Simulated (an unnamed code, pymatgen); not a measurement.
# Powder patterns of HfMg₃InS₂ with pymatgen

Wanted: positions, intensities and indices of the lines of HfMg3InS2. The structure is made up (other elements in a known structure type) and was relaxed with DFT (r2SCAN) in that symmetry; it need not be stable.

Library: pymatgen 2026.9.24; kinematic powder neutron diffraction, constant wavelength, bound coherent scattering lengths of natural elements, Lorentz factor 1/(sin² θ cos θ), nuclear scattering alone.

## Run 1: neutrons of λ = 1.1545 Å (absorption by In left out)

run.py:

```python
from pymatgen.analysis.diffraction.neutron import NDCalculator
from pymatgen.core import Lattice, Structure

s = Structure.from_spacegroup(
    "R-3m", Lattice.hexagonal(6.57333, 12.86538),
    ["Hf", "In", "S", "Mg"],
    [[0, 0, 0],
     [1/3, 2/3, 0.16667],
     [1/3, 2/3, 0.47652],
     [0.5, 0.5, 0]], tol=1e-3)
print(s.composition.formula, "|", len(s), "sites | density %.3f g/cm^3" % s.density)
calc = NDCalculator(wavelength=1.1545, debye_waller_factors={"Hf": 0.51, "In": 0.74, "S": 1.14, "Mg": 0.85})
pat = calc.get_pattern(s, two_theta_range=(0, 55))
from math import pi
print("  2theta        Q        d        I  hkl")
for tt, d, i, hkls in zip(pat.x, pat.d_hkls, pat.y, pat.hkls):
    if i >= 1:
        print(f"{tt:8.3f} {2 * pi / d:8.4f} {d:8.4f} {i:8.2f}  " + " ".join("(" + " ".join(map(str, h["hkl"])) + ")x%d" % h["multiplicity"] for h in hkls))
```

```console
$ python run.py
```

```text
Hf3 Mg9 In3 S6 | 21 sites | density 4.453 g/cm^3
  2theta        Q        d        I  hkl
  15.472   1.4651   4.2885    34.90  (0 0 0 3)x2
  15.564   1.4739   4.2631     2.52  (1 0 -1 2)x12
  20.231   1.9117   3.2867    41.59  (2 -1 -1 0)x6
  23.792   2.2438   2.8003     9.60  (1 0 -1 4)x12
  23.976   2.2608   2.7791    96.25  (2 0 -2 1)x12
  25.569   2.4086   2.6087    16.04  (2 -1 -1 3)x12
  25.626   2.4139   2.6029   100.00  (2 0 -2 2)x12
  28.505   2.6798   2.3447     1.94  (1 0 -1 5)x12
  31.235   2.9303   2.1442    38.91  (0 0 0 6)x2
  31.426   2.9477   2.1315    93.30  (2 0 -2 4)x12
  32.866   3.0792   2.0405     1.30  (3 -1 -2 2)x24
  35.206   3.2918   1.9088    58.12  (2 0 -2 5)x12
  35.421   3.3112   1.8976    13.39  (3 0 -3 0)x6
  37.500   3.4987   1.7958    16.53  (2 -1 -1 6)x12
  37.662   3.5134   1.7884     7.79  (3 -1 -2 4)x24
  38.543   3.5924   1.7490     1.38  (1 0 -1 7)x12
  38.860   3.6209   1.7353     6.45  (3 0 -3 3)x12
  40.941   3.8066   1.6506     1.87  (3 -1 -2 5)x24
  41.130   3.8234   1.6433    75.24  (4 -2 -2 0)x6
  43.908   4.0694   1.5440    17.28  (2 0 -2 7)x12
  44.194   4.0945   1.5345    25.66  (4 -2 -2 3)x12
  47.634   4.3954   1.4295     5.68  (0 0 0 9)x2
  47.935   4.4216   1.4210    10.11  (3 0 -3 6)x12
  48.069   4.4332   1.4173     4.88  (4 -1 -3 4)x24
  48.169   4.4419   1.4145    23.15  (4 0 -4 1)x12
  48.696   4.4875   1.4001    24.29  (2 0 -2 8)x12
  48.795   4.4961   1.3975     1.58  (3 -1 -2 7)x24
  49.091   4.5217   1.3896    26.98  (4 0 -4 2)x12
  50.802   4.6690   1.3457     1.22  (4 -1 -3 5)x24
  52.535   4.8172   1.3043    80.28  (4 -2 -2 6)x12
  52.660   4.8278   1.3015    32.56  (4 0 -4 4)x12
  54.774   5.0070   1.2549     4.66  (1 0 -1 10)x12
```

Run time: 0.82 s on 4 threads of AMD EPYC 9B45 (Zen 5), with other jobs on the host, peak memory 0.17 GiB.

32 lines are printed; the strongest is 202 at 25.63° (d = 2.603 Å).

**Reading.** The cell of run 1 is trigonal, R-3m. All indices obey -h+k+l=3n, so the lattice is rhombohedrally centred (R). The space group sets no further condition on zones or rows. Absences alone leave R3, R-3, R32, R3m and R-3m; intensities must choose among them. pymatgen writes hexagonal indices with four numbers and prints one member of each family of equal d, which need not be the member that the centring allows; its multiplicities count absent members too.

[Logs are printed without paths, hosts, clocks, repeated set-up lines and the standing remarks that a program may print on its own settings, such as how far it seeks lower states.]

[A formula made up here can match a known compound.]
